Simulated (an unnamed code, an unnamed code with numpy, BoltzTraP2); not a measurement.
# Strain and the band edges of RbLiH2 (invented, started as alpha-NaFeO2)

Aim: how do the band edges of RbLiH2 (invented, started as alpha-NaFeO2) move and split under small strains? The cell was relaxed beforehand at this level; its volume lies 2.1 % under that of the starting entry.

Main program and level: unnamed code; DFT PBEsol, scalar-relativistic, plane waves, PAW.

Most raw output is cut from this account.

### 1. Set-up

Symmetry: R-3m, No. 166, trigonal system. The conventional cell has a = 3.503 Å, b = 3.503 Å, c = 18.110 Å, α = 90.00°, β = 90.00°, γ = 120.00°. Li has 6 H at 2.31 Å nearest. Nearest to Rb lie 6 H at 2.78 Å. Nearest to H lie 3 Li at 2.31 Å and 3 Rb at 2.78 Å. Farther neighbours are not listed.

### 2. Tighter thresholds

The runs that follow take small differences, which need a base closer to rest than an ordinary relaxation gives.

Contents of input.yaml:

```yaml
crystal:
  lattice:
    - [1.751439845, 1.0111944375, 6.0367739871]
    - [-1.751439845, 1.0111944375, 6.0367739871]
    - [0.0, -2.0223883604, 6.0367740733]
  atoms:
    - { symbol: Li, position: [1.0, 0.0, 0.0] }
    - { symbol: Rb, position: [0.5, 0.5, 0.5] }
    - { symbol: H, position: [0.2721795104, 0.2721795104, 0.2721795104] }
    - { symbol: H, position: [0.7278204896, 0.7278204896, 0.7278204896] }
kpoints:
  mp_grid: { grid: [9, 9, 9] }
hamiltonian:
  xc: pbesol
scf:
  occupations: { method: fixed }
output:
  forces: true
  stress: true
  eigenvalues: true
relax:
  adjacent_minimum: "off"
  f_tol: 0.001
  max_steps: 60
  cell: { stress_tol: 0.01 }
```

Started as:

```sh
dft run input.yaml --threads 2 --pin off --max-ram 5120MiB --backend cpu --events-out ev --progress --plain --runs-dir out
```

Wall time 10 s (2 threads of Arm Neoverse N1, shared host); peak memory 0.36 GiB; 15 s of CPU time.

Little changed from the start: no atom moved by 0.005 Å and no cell edge by 0.1 %.

This step gave:

* free energy: -3451.7156 eV
* pressure: -0.004723 GPa
* energy per atom: -862.9289 eV
* volume per atom: 16.04 Å³
* VBM k: 0.1111, 0.1111, -0.4444
* CBM k: 0, 0, 0
* gap on the ground-state mesh: 2.504 eV
* direct gap on the ground-state mesh: 2.668 eV

### 3. Effective masses

The curvature is taken from levels at small steps around each extremum, in 13 directions and at two step lengths.

input.yaml, the sections that differ from step 2:

```yaml
scf:
  occupations: { method: gaussian, width: 0.01 }
  n_extra_bands: 10
output:
  eigenvalues: true
  eigenstates:
    kpoints:
      - [0.0, 0.0, 0.0]
      - [0.002230002, -0.002230002, 0.0]
      - [0.001287493, 0.001287493, -0.002574985]
      - [0.007686259, 0.007686259, 0.007686259]
      - [0.002487245, -0.000666455, -0.001820789]
      - [0.000666455, -0.002487245, 0.001820789]
      - [0.007011856, 0.003858156, 0.005435006]
      - [-0.003858156, -0.007011856, -0.005435006]
      [... 204 more points cut here ...]
checkpoint:
  read: start.run
  write: ck
  compress: false
  write_wavefunctions: false
  write_every: 100000
# crystal, kpoints, hamiltonian: as in step 2
# relax: removed
```

The job ended after 11 s (2 threads; peak memory 0.35 GiB).

This step gave:

```
gap                             : 2.478 eV
least direct gap at the extrema : 2.620 eV
```

Principal masses from central differences at 0.008 and 0.03 1/Å; none where several bands meet, where no mass tensor could be fitted or where the gap at the point is too small for a parabola. Band extrema:

| band | point | k1 | k2 | k3 | valleys in the zone | degeneracy | E - E_VBM (eV) | direct gap there (eV) | m1 (m_e) | m2 (m_e) | m3 (m_e) | DOS mass of one valley (m_e) | conductivity mass (m_e) | non-parabolicity (1/eV) |
| --- | --- | --- | --- | --- | --- | --- | --- | --- | --- | --- | --- | --- | --- | --- |
| conduction | Γ | 0 | 0 | 0 | 1 | 1 | 2.493 | 2.963 | 0.349 | 0.502 | 0.502 | 0.445 | 0.438 | - |
| conduction | F | 0 | -0.5 | -0.5 | 3 | 1 | 2.478 | 3.373 | 0.398 | 0.478 | 4.62 | 0.958 | 0.622 | - |
| valence | (0.03,0.03,0.52) | 0.0335 | 0.0335 | -0.4818 | 6 | 1 | 0 | 2.62 | 0.353 | 2.23 | 17.7 | 2.4 | 0.9 | - |
| valence | Γ | 0 | 0 | 0 | 1 | 1 | -0.4699 | 2.963 | - | - | - | - | - | - |

The refined gap is 2.478 eV, 26 meV under the value on the ground-state mesh, which misses an extremum.

### 4. Strained cell: uniform, +0.5 %

Uniform scaling of the cell gives the volume potentials and the stiffness against it.

The cell differs from the one that the last finished run ended in (a 6.367 → 6.398 Å, b 6.367 → 6.398 Å, c 6.367 → 6.398 Å).

Contents of input.yaml:

```yaml
crystal:
  lattice:
    - [1.7601970442, 1.0162504097, 6.066957857]
    - [-1.7601970442, 1.0162504097, 6.066957857]
    - [0.0, -2.0325003022, 6.0669579437]
  atoms:
    - { symbol: Li, position: [1.0, 0.0, 0.0] }
    - { symbol: Rb, position: [0.5, 0.5, 0.5] }
    - { symbol: H, position: [0.2721795104, 0.2721795104, 0.2721795104] }
    - { symbol: H, position: [0.7278204896, 0.7278204896, 0.7278204896] }
kpoints:
  mp_grid: { grid: [6, 6, 6] }
hamiltonian:
  xc: pbesol
scf:
  occupations: { method: gaussian, width: 0.01 }
  n_extra_bands: 7
output:
  forces: true
  stress: true
  eigenvalues: true
  eigenstates:
    kpoints:
      - [0.0, 0.0, 0.0]
      - [-0.001694311, 0.498748204, 0.498748204]
      - [0.498748204, -0.001694311, 0.498748204]
      - [0.498748204, 0.498748204, -0.001694311]
      - [-0.033467159, -0.033467159, 0.481813935]
      - [-0.033467159, 0.481813935, -0.033467159]
      - [0.481813935, -0.033467159, -0.033467159]
  write_potential: true
  volumetric_format: npy
relax:
  adjacent_minimum: "off"
  f_tol: 0.002
  max_steps: 30
```

Elapsed: 8.8 s, on 2 threads; peak memory 0.32 GiB.

Relaxation path:

| step | energy less that of the first step (eV) | largest force component (eV/Å) |
| --- | --- | --- |
| 1 | 0.0000 | 0.0134 |
| 2 | 0.0000 | 0.0144 |
| 3 | -0.0001 | 0.0000 |

Relaxation step 2 was tried and not accepted.

Forces are held to the 12 operations that the run works with; a distortion that breaks them can't arise in this run.

Final coordinates:

```cif
data_structure
_symmetry_space_group_name_H-M 'P 1'
_symmetry_Int_Tables_number 1
_cell_length_a 6.3984
_cell_length_b 6.3984
_cell_length_c 6.3984
_cell_angle_alpha 31.936
_cell_angle_beta 31.936
_cell_angle_gamma 31.936
_cell_volume 65.12
loop_
_atom_site_label
_atom_site_type_symbol
_atom_site_fract_x
_atom_site_fract_y
_atom_site_fract_z
_atom_site_occupancy
Li1 Li 0.00000 0.00000 0.00000 1
Rb2 Rb 0.50000 0.50000 0.50000 1
H3 H 0.27190 0.27190 0.27190 1
H4 H 0.72810 0.72810 0.72810 1
```

From the run's Fermi level; bands 1 to 7 are filled. Levels at the listed points:

| k1 | k2 | k3 | band 5 (eV) | band 6 (eV) | band 7 (eV) | band 8 (eV) | band 9 (eV) | band 10 (eV) |
| --- | --- | --- | --- | --- | --- | --- | --- | --- |
| 0 | 0 | 0 | -11.39 | -4.644 | -1.722 | 1.247 | 5.698 | 5.698 |
| -0.0017 | 0.4987 | 0.4987 | -11.73 | -2.26 | -2.118 | 1.247 | 3.563 | 4.178 |
| 0.4987 | -0.0017 | 0.4987 | -11.73 | -2.26 | -2.118 | 1.247 | 3.563 | 4.178 |
| 0.4987 | 0.4987 | -0.0017 | -11.73 | -2.26 | -2.118 | 1.247 | 3.563 | 4.178 |
| -0.0335 | -0.0335 | 0.4818 | -11.73 | -2.945 | -1.247 | 1.397 | 2.745 | 3.885 |
| -0.0335 | 0.4818 | -0.0335 | -11.73 | -2.945 | -1.247 | 1.397 | 2.745 | 3.885 |
| 0.4818 | -0.0335 | -0.0335 | -11.73 | -2.945 | -1.247 | 1.397 | 2.745 | 3.885 |

The pressure is -0.27 GPa.

### 5. Strained cell: uniform, -0.5 %

The same strain reversed: the difference of the two runs gives the linear term.

The cell differs from the one that the last finished run ended in (a 6.398 → 6.335 Å, b 6.398 → 6.335 Å, c 6.398 → 6.335 Å).

input.yaml, as its differences from that of step 4:

```diff
@@ -2,5 +2,5 @@
   lattice:
-    - [1.7601970442, 1.0162504097, 6.066957857]
-    - [-1.7601970442, 1.0162504097, 6.066957857]
-    - [0.0, -2.0325003022, 6.0669579437]
+    - [1.7426826458, 1.0061384653, 6.0065901172]
+    - [-1.7426826458, 1.0061384653, 6.0065901172]
+    - [0.0, -2.0122764186, 6.0065902029]
   atoms:
```

It took 9.3 s on 2 threads; peak memory 0.32 GiB.

Relaxation path:

| step | energy less that of the first step (eV) | largest force component (eV/Å) |
| --- | --- | --- |
| 1 | 0.0000 | 0.0142 |
| 2 | 0.0000 | 0.0165 |
| 3 | -0.0001 | 0.0000 |

Relaxation step 2 was tried and not accepted.

The run keeps the 12 symmetry operations that it works with, so distortions that break them were not tested.

Final coordinates:

```cif
data_structure
_symmetry_space_group_name_H-M 'P 1'
_symmetry_Int_Tables_number 1
_cell_length_a 6.3347
_cell_length_b 6.3347
_cell_length_c 6.3347
_cell_angle_alpha 31.936
_cell_angle_beta 31.936
_cell_angle_gamma 31.936
_cell_volume 63.19
loop_
_atom_site_label
_atom_site_type_symbol
_atom_site_fract_x
_atom_site_fract_y
_atom_site_fract_z
_atom_site_occupancy
Li1 Li 0.00000 0.00000 0.00000 1
Rb2 Rb 0.50000 0.50000 0.50000 1
H3 H 0.27246 0.27246 0.27246 1
H4 H 0.72754 0.72754 0.72754 1
```

From the run's Fermi level; bands 1 to 7 are filled. Levels at the listed points:

| k1 | k2 | k3 | band 5 (eV) | band 6 (eV) | band 7 (eV) | band 8 (eV) | band 9 (eV) | band 10 (eV) |
| --- | --- | --- | --- | --- | --- | --- | --- | --- |
| 0 | 0 | 0 | -11.36 | -4.722 | -1.694 | 1.262 | 5.722 | 5.722 |
| -0.0017 | 0.4987 | 0.4987 | -11.74 | -2.293 | -2.151 | 1.23 | 3.65 | 4.195 |
| 0.4987 | -0.0017 | 0.4987 | -11.74 | -2.293 | -2.151 | 1.23 | 3.65 | 4.195 |
| 0.4987 | 0.4987 | -0.0017 | -11.74 | -2.293 | -2.151 | 1.23 | 3.65 | 4.195 |
| -0.0335 | -0.0335 | 0.4818 | -11.73 | -3.01 | -1.23 | 1.365 | 2.723 | 3.988 |
| -0.0335 | 0.4818 | -0.0335 | -11.73 | -3.01 | -1.23 | 1.365 | 2.723 | 3.988 |
| 0.4818 | -0.0335 | -0.0335 | -11.73 | -3.01 | -1.23 | 1.365 | 2.723 | 3.988 |

The pressure is 0.28 GPa.

From the first step to the last the energy fell by 0.000 eV, and the largest move was 0.005 Å (H4 and 1 other atom alike).

### 6. Strained cell: along x, +0.5 %

A stretch along x gives the potentials and stresses for that axis.

input.yaml, as its differences from that of step 5:

```diff
@@ -2,5 +2,5 @@
   lattice:
-    - [1.7426826458, 1.0061384653, 6.0065901172]
-    - [-1.7426826458, 1.0061384653, 6.0065901172]
-    - [0.0, -2.0122764186, 6.0065902029]
+    - [1.7601970442, 1.0111944375, 6.0367739871]
+    - [-1.7601970442, 1.0111944375, 6.0367739871]
+    - [0.0, -2.0223883604, 6.0367740733]
   atoms:
```

Elapsed: 20 s, on 2 threads; peak memory 0.35 GiB.

Relaxation path:

| step | energy less that of the first step (eV) | largest force component (eV/Å) |
| --- | --- | --- |
| 1 | 0.0000 | 0.0087 |
| 2 | -0.0001 | 0.0025 |
| 3 | -0.0001 | 0.0024 |
| 4 | -0.0001 | 0.0001 |

Forces are held to the 4 operations that the run works with; a distortion that breaks them can't arise in this run.

Final coordinates:

```xyz
4
Lattice="1.7602 1.0112 6.0368 -1.7602 1.0112 6.0368 0.0000 -2.0224 6.0368" Properties=species:S:1:pos:R:3 pbc="T T T"
Li    1.7602    1.0112    6.0368
Rb    0.0000    0.0000    9.0552
H     0.0000   -0.0082    4.9284
H     0.0000    0.0082   13.1819
```

From the run's Fermi level; bands 1 to 7 are filled. Levels at the listed points:

| k1 | k2 | k3 | band 5 (eV) | band 6 (eV) | band 7 (eV) | band 8 (eV) | band 9 (eV) | band 10 (eV) |
| --- | --- | --- | --- | --- | --- | --- | --- | --- |
| 0 | 0 | 0 | -11.38 | -4.678 | -1.71 | 1.251 | 5.658 | 5.74 |
| -0.0017 | 0.4987 | 0.4987 | -11.74 | -2.281 | -2.146 | 1.239 | 3.572 | 4.184 |
| 0.4987 | -0.0017 | 0.4987 | -11.74 | -2.281 | -2.146 | 1.239 | 3.572 | 4.184 |
| 0.4987 | 0.4987 | -0.0017 | -11.73 | -2.28 | -2.119 | 1.227 | 3.614 | 4.189 |
| -0.0335 | -0.0335 | 0.4818 | -11.73 | -2.976 | -1.227 | 1.385 | 2.741 | 3.897 |
| -0.0335 | 0.4818 | -0.0335 | -11.73 | -2.978 | -1.261 | 1.38 | 2.738 | 3.921 |
| 0.4818 | -0.0335 | -0.0335 | -11.73 | -2.978 | -1.261 | 1.38 | 2.738 | 3.921 |

### 7. Strained cell: along x, -0.5 %

The opposite sign, so that central differences cancel the even orders.

input.yaml, as its differences from that of step 6:

```diff
@@ -2,4 +2,4 @@
   lattice:
-    - [1.7601970442, 1.0111944375, 6.0367739871]
-    - [-1.7601970442, 1.0111944375, 6.0367739871]
+    - [1.7426826458, 1.0111944375, 6.0367739871]
+    - [-1.7426826458, 1.0111944375, 6.0367739871]
     - [0.0, -2.0223883604, 6.0367740733]
```

The job ended after 19 s (2 threads; peak memory 0.36 GiB; 26 s of CPU time).

Relaxation path:

| step | energy less that of the first step (eV) | largest force component (eV/Å) |
| --- | --- | --- |
| 1 | 0.0000 | 0.0087 |
| 2 | -0.0001 | 0.0028 |
| 3 | -0.0001 | 0.0022 |
| 4 | -0.0001 | 0.0000 |

Forces are held to the 4 operations that the run works with; a distortion that breaks them can't arise in this run.

Final coordinates:

```
Li Rb H
1.0
     1.74268    1.01119    6.03677
    -1.74268    1.01119    6.03677
     0.00000   -2.02239    6.03677
Li Rb H
1 1 2
Direct
  0.00000 0.00000 0.00000
  0.50000 0.50000 0.50000
  0.27354 0.27354 0.26962
  0.72646 0.72646 0.73038
```

From the run's Fermi level; bands 1 to 7 are filled. Levels at the listed points:

| k1 | k2 | k3 | band 5 (eV) | band 6 (eV) | band 7 (eV) | band 8 (eV) | band 9 (eV) | band 10 (eV) |
| --- | --- | --- | --- | --- | --- | --- | --- | --- |
| 0 | 0 | 0 | -11.37 | -4.699 | -1.718 | 1.246 | 5.668 | 5.752 |
| -0.0017 | 0.4987 | 0.4987 | -11.74 | -2.283 | -2.134 | 1.228 | 3.629 | 4.178 |
| 0.4987 | -0.0017 | 0.4987 | -11.74 | -2.283 | -2.134 | 1.228 | 3.629 | 4.178 |
| 0.4987 | 0.4987 | -0.0017 | -11.74 | -2.284 | -2.161 | 1.24 | 3.587 | 4.172 |
| -0.0335 | -0.0335 | 0.4818 | -11.74 | -2.991 | -1.261 | 1.367 | 2.716 | 3.964 |
| -0.0335 | 0.4818 | -0.0335 | -11.74 | -2.987 | -1.228 | 1.372 | 2.719 | 3.941 |
| 0.4818 | -0.0335 | -0.0335 | -11.74 | -2.987 | -1.228 | 1.372 | 2.719 | 3.941 |

### 8. Strained cell: along z, +0.5 %

A stretch along z gives the potentials and stresses for that axis.

The cell differs from the one that the last finished run ended in (a 6.364 → 6.395 Å, b 6.364 → 6.395 Å, c 6.367 → 6.395 Å).

input.yaml, as its differences from that of step 7:

```diff
@@ -2,5 +2,5 @@
   lattice:
-    - [1.7426826458, 1.0111944375, 6.0367739871]
-    - [-1.7426826458, 1.0111944375, 6.0367739871]
-    - [0.0, -2.0223883604, 6.0367740733]
+    - [1.751439845, 1.0111944375, 6.066957857]
+    - [-1.751439845, 1.0111944375, 6.066957857]
+    - [0.0, -2.0223883604, 6.0669579437]
   atoms:
```

The job ended after 8.6 s (2 threads; peak memory 0.32 GiB; 11 s of CPU time).

From the run's Fermi level; bands 1 to 7 are filled. Levels at the listed points:

| k1 | k2 | k3 | band 5 (eV) | band 6 (eV) | band 7 (eV) | band 8 (eV) | band 9 (eV) | band 10 (eV) |
| --- | --- | --- | --- | --- | --- | --- | --- | --- |
| 0 | 0 | 0 | -11.39 | -4.668 | -1.733 | 1.239 | 5.706 | 5.706 |
| -0.0017 | 0.4987 | 0.4987 | -11.74 | -2.265 | -2.127 | 1.242 | 3.589 | 4.166 |
| 0.4987 | -0.0017 | 0.4987 | -11.74 | -2.265 | -2.127 | 1.242 | 3.589 | 4.166 |
| 0.4987 | 0.4987 | -0.0017 | -11.74 | -2.265 | -2.127 | 1.242 | 3.589 | 4.166 |
| -0.0335 | -0.0335 | 0.4818 | -11.74 | -2.959 | -1.239 | 1.383 | 2.722 | 3.919 |
| -0.0335 | 0.4818 | -0.0335 | -11.74 | -2.959 | -1.239 | 1.383 | 2.722 | 3.919 |
| 0.4818 | -0.0335 | -0.0335 | -11.74 | -2.959 | -1.239 | 1.383 | 2.722 | 3.919 |

### 9. Strained cell: along z, -0.5 %

The cell differs from the one that the last finished run ended in (a 6.395 → 6.338 Å, b 6.395 → 6.338 Å, c 6.395 → 6.338 Å, α 31.8 → 32.1°, β 31.8 → 32.1°, γ 31.8 → 32.1°).

input.yaml, as its differences from that of step 8:

```diff
@@ -2,5 +2,5 @@
   lattice:
-    - [1.751439845, 1.0111944375, 6.066957857]
-    - [-1.751439845, 1.0111944375, 6.066957857]
-    - [0.0, -2.0223883604, 6.0669579437]
+    - [1.751439845, 1.0111944375, 6.0065901172]
+    - [-1.751439845, 1.0111944375, 6.0065901172]
+    - [0.0, -2.0223883604, 6.0065902029]
   atoms:
```

It took 8.7 s on 2 threads; peak memory 0.32 GiB.

From the run's Fermi level; bands 1 to 7 are filled. Levels at the listed points:

| k1 | k2 | k3 | band 5 (eV) | band 6 (eV) | band 7 (eV) | band 8 (eV) | band 9 (eV) | band 10 (eV) |
| --- | --- | --- | --- | --- | --- | --- | --- | --- |
| 0 | 0 | 0 | -11.36 | -4.697 | -1.683 | 1.271 | 5.715 | 5.715 |
| -0.0017 | 0.4987 | 0.4987 | -11.73 | -2.286 | -2.141 | 1.237 | 3.625 | 4.209 |
| 0.4987 | -0.0017 | 0.4987 | -11.73 | -2.286 | -2.141 | 1.237 | 3.625 | 4.209 |
| 0.4987 | 0.4987 | -0.0017 | -11.73 | -2.286 | -2.141 | 1.237 | 3.625 | 4.209 |
| -0.0335 | -0.0335 | 0.4818 | -11.72 | -2.995 | -1.237 | 1.381 | 2.747 | 3.955 |
| -0.0335 | 0.4818 | -0.0335 | -11.72 | -2.995 | -1.237 | 1.381 | 2.747 | 3.955 |
| 0.4818 | -0.0335 | -0.0335 | -11.72 | -2.995 | -1.237 | 1.381 | 2.747 | 3.955 |

### 10. Deformation potentials

Levels of different cells share no zero. Differences between bands need none; single edges are taken against a deep semicore band.

This step: DFT PBEsol, scalar-relativistic, plane waves, PAW (unnamed code with numpy post-processing).

Numbers from this step:

* conduction volume potential: 3.491 eV, from the deepest semicore band
* valence volume potential: 2.323 eV, from the deepest semicore band
* longitudinal constants: 19.3, 19.3, 50.5 GPa, along x, y and z of the run's Cartesian frame, ions relaxed
* modulus for uniform scaling (Voigt): 18.3 GPa
* bulk modulus: 17.9 GPa
* volume deformation potential of the gap: 1.168 eV, dE_gap/dlnV
* pressure coefficient of the gap: -68.1 meV/GPa

Central differences at +-0.005; hydro per unit volume strain; mean over a degenerate set; potential at the nuclei: smooth potential under a Gaussian of 0.2 Å, mean over atoms; neither reference gives absolute potentials. Deformation, by row:

| strain | band | point | kx (Å⁻¹) | ky (Å⁻¹) | kz (Å⁻¹) | dE/d(strain), from the electrostatic potential at the nuclei (eV) | the same from the deepest semicore band (eV) | lowest branch less the mean (eV) | highest branch less the mean (eV) |
| --- | --- | --- | --- | --- | --- | --- | --- | --- | --- |
| hydro | conduction | Γ | 0 | 0 | 0 | - | 2.405 | - | - |
| hydro | conduction | F | 0.896 | 0.517 | -0.348 | - | 3.491 | - | - |
| hydro | valence | (0.03,0.03,0.52) | 0 | 1.004 | -0.203 | - | 2.323 | - | - |
| xx | conduction | Γ | 0 | 0 | 0 | - | 4.79 | - | - |
| xx | conduction | F | 0.896 | 0.517 | -0.348 | - | 5.39 | - | - |
| xx | conduction | F | 0 | -1.035 | -0.348 | - | 2.98 | - | - |
| xx | valence | (0.03,0.03,0.52) | 0 | 1.004 | -0.203 | - | 7.695 | - | - |
| xx | valence | (0.03,0.03,0.52) | 0.869 | -0.502 | -0.203 | - | 0.976 | - | - |
| zz | conduction | Γ | 0 | 0 | 0 | - | -2.374 | - | - |
| zz | conduction | F | 0.896 | 0.517 | -0.348 | - | 1.293 | - | - |
| zz | valence | (0.03,0.03,0.52) | 0 | 1.004 | -0.203 | - | 0.533 | - | - |

One per cent more volume, by uniform scaling, moves the gap of 2.48 eV by +12 meV.

### 11. Summary of results

```
conduction volume potential             : 3.491 eV, from the deepest semicore band
valence volume potential                : 2.323 eV, from the deepest semicore band
longitudinal constants                  : 19.3, 19.3, 50.5 GPa, along x, y and z of the run's Cartesian frame, ions relaxed
modulus for uniform scaling (Voigt)     : 18.3 GPa
bulk modulus                            : 17.9 GPa
volume deformation potential of the gap : 1.168 eV, dE_gap/dlnV
pressure coefficient of the gap         : -68.1 meV/GPa
```

In words: The gap changes by 1.17 eV per unit of uniform volume strain, and by -68 meV per GPa of hydrostatic pressure. Uniform shrinking of the cell narrows the gap. Differences between bands need no reference. Shifts of a single edge depend on the reference, and the one used here is not absolute. Spin–orbit coupling is left out, which can shift and split bands of the heavier elements. The structure was built on a prototype and is not known to exist; its stability against other structures was not tested. A zone-centre mode is imaginary: this structure is unstable and would distort. An elastic constant combination is negative: this structure is mechanically unstable. A valley off the symmetry points is so flat that its masses mean little at room temperature. Below cubic symmetry pressure strains the axes unequally, so the pressure coefficient is built from the potentials along the axes and differs from −a/B.

[Launcher and loader lines and one remark on files are left out of these logs.]

[Logs are printed without paths, hosts, clocks, repeated set-up lines and the standing remarks that a program may print on its own settings, such as how far it seeks lower states.]

[Hosts, paths, dates, database ids (printed as entryN), source tags and the programs' standing remarks are cut or masked in the printed files.]
